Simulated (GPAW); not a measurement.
## Energy mapping worked by hand: free-standing square Fe monolayer, spacing 2.394 A

Can a spin model with one coupling foretell the energy of a further order of free-standing square Fe monolayer, spacing 2.394 A?

Program: GPAW 26.7.0. Level of theory: PBE; plane waves with GPAW's PAW setups, scalar-relativistic. Results are calculated unless marked as measured.

## Step 1: Starting point

The cell holds 1 atom: 1 Fe. Its edges and angles: a = 2.394 Å, b = 2.394 Å, c = 14.000 Å, α = 90.0°, β = 90.0°, γ = 90.0°. model lattice. Vacuum lies along c.

## Step 2: The parallel order

All energies count from this run.

order1.py

```python
import json
import numpy as np
from ase import Atoms
from ase.parallel import paropen, parprint
from gpaw import GPAW

atoms = Atoms(['Fe'],
    cell=[[2.394, 0.0, 0.0],
         [0.0, 2.394, 0.0],
         [0.0, 0.0, 14.0]],
    scaled_positions=[[0.0, 0.0, 0.5]],
    pbc=True,
    magmoms=[2.8])
atoms.calc = GPAW(mode={'name': 'pw', 'ecut': 550},
    xc='PBE',
    kpts={'size': (12, 12, 1), 'gamma': True},
    occupations={'name': 'methfessel-paxton', 'width': 0.1},
    convergence={'density': 1e-05, 'energy': 1e-05},
    maxiter=200,
    symmetry={'tolerance': 1e-4},
    txt='order1.txt')
e = atoms.get_potential_energy(force_consistent=True)
res = {'free_energy': e, 'energy_sigma0': atoms.get_potential_energy(), 'fermi_energy': atoms.calc.get_fermi_level()}
res['moments'] = atoms.get_magnetic_moments().tolist()
res['total'] = atoms.get_magnetic_moment()
parprint('site moments (muB):', np.round(res['moments'], 3))
parprint(f"total moment: {res['total']:.3f} muB")
parprint(f'free energy: {e:.6f} eV')
atoms.calc.write('order1.gpw')
with paropen('results.json', 'w') as f:
    json.dump(res, f)
```

Launch:

```
> OMP_NUM_THREADS=1 python3 order1.py > order1.log
```

Numbers of over 12 decimals in the logs are rounded to 6 here.

Log:

```text
site moments (muB): [2.739]
total moment: 2.838 muB
free energy: -7.151126 eV

--- order1.txt ---
Input parameters:
  mode=PW(ecut=550),
  convergence={'density': 1e-05, 'energy': 1e-05},
  kpts=MonkhorstPack(size=(12, 12, 1), gamma=True),
  maxiter=200,
  occupations=Occupations(name='methfessel-paxton', width=0.1),
  symmetry=Symmetry(tolerance=0.0001),
  xc=XC(name='PBE')

Diagonalizing LCAO Hamiltonian
[...]
|          3 |        -3.376 |     1.000 |        -1.847 |     0.000 |
|          4 |        -3.376 |     1.000 |        -0.598 |     0.000 |
|          5 |        -2.784 |     1.000 |        -0.598 |     0.000 |
|          6 |        -2.163 |     0.082 |         0.482 |     0.000 |
|          7 |         1.748 |     0.000 |         1.811 |     0.000 |
|          8 |         2.793 |     0.000 |         2.736 |     0.000 |

No gap
No difference between direct/indirect transitions


[key lines of the parts left out:]
Free energy:      -7.151126
Converged in 13 steps
dipole moment: (-5.803590, -5.803590, -0.000069)  # |e|*Ang
Fermi level: -2.261
```

The job ended after 15 s (1 MPI rank of Arm Neoverse V2, shared host; peak memory 0.19 GiB).

Spin moment in the augmentation sphere by atom:

```csv
atom,spin moment in the augmentation sphere (μB)
Fe1,2.74
```

Numbers from this step:

```yaml
magnetization: 2.838 μB
final_state: ferromagnetic
```

After 13 cycles the largest moment stands at 2.74 μB.

## Step 3: The orders used for the fit

The other orders were run with the same settings, on meshes that hold the same points. Free energies (smearing 0.1 eV, its entropy term included) are divided by the number of Fe atoms; q is in fractions of the reciprocal vectors of the first run's cell.

```csv
order,atoms,mesh,free energy (eV),eV per Fe,largest moment (μB)
F +,1,12×12×1,-7.1511,-7.1511,2.74
"AF q=(1/2,1/2,0) +-",2,6×12×1,-13.6870,-6.8435,2.40
```

## Step 4: Counting neighbours

With E = −Σ J e_i·e_j over ordered pairs of unit vectors, turning a neighbour from parallel to opposed costs 2J a Fe atom. So an order lies 2 Σ n J over the parallel one, n being the opposed neighbours in each shell.

```csv
shell,distance (Å),neighbours,"opposed in AF q=(1/2,1/2,0) +-","opposed in AF q=(0,1/2,0) +-"
J1,2.39,4,4,2
J2,3.39,4,0,4
```

Only J1 is kept.

## Step 5: Solving

```
2 × 4 × J1 = +307.61 meV    (AF q=(1/2,1/2,0) +-)
J1 = +38.45 meV
```

## Step 6: The test

The couplings now give the orders that were left out:

```
2 × 2 × (+38.45) = +153.80 meV    (AF q=(0,1/2,0) +-)
```

The runs themselves:

```csv
order,atoms,mesh,free energy (eV),eV per Fe,largest moment (μB),over the parallel order (meV),foretold (meV)
"AF q=(0,1/2,0) +-",2,12×6×1,-13.9903,-6.9952,2.55,+155.97,+153.80
```

## Step 7: Results

- J1 (Fe–Fe at 2.39 Å): 38.5 meV
- largest miss on the orders left out: 2.2 meV

What this shows: The model misses the order left out by 2.2 meV, 0.71 % of the span of the orders, so it holds on this test. The first dropped shell that the test feels is J2 at 3.39 Å. The site moments spread by 12 % over the orders, so moments are not rigid and part of the miss lies outside a spin model. In a metal couplings reach far, and the mesh was not tested. The couplings are effective ones: further shells with opposed neighbours are folded into them or show in the miss. No mean-field temperature is given: it needs a model that holds, an unfrustrated order and couplings in all three dimensions. The smearing is not Fermi–Dirac, so its width is no temperature.

[Logs and program files are shortened in this print: banners, set-up blocks, solver, clock and traceback lines can be left out without a mark of their own.]

[Logs are printed without paths, hosts, clocks, repeated set-up lines and the standing remarks that a program may print on its own settings, such as how far it seeks lower states.]

[Hosts, paths, dates, database ids (printed as entryN), source tags and the programs' standing remarks are cut or masked in the printed files.]

[Where a cell is said to come from a database of computed structures, the database is the Materials Project.]
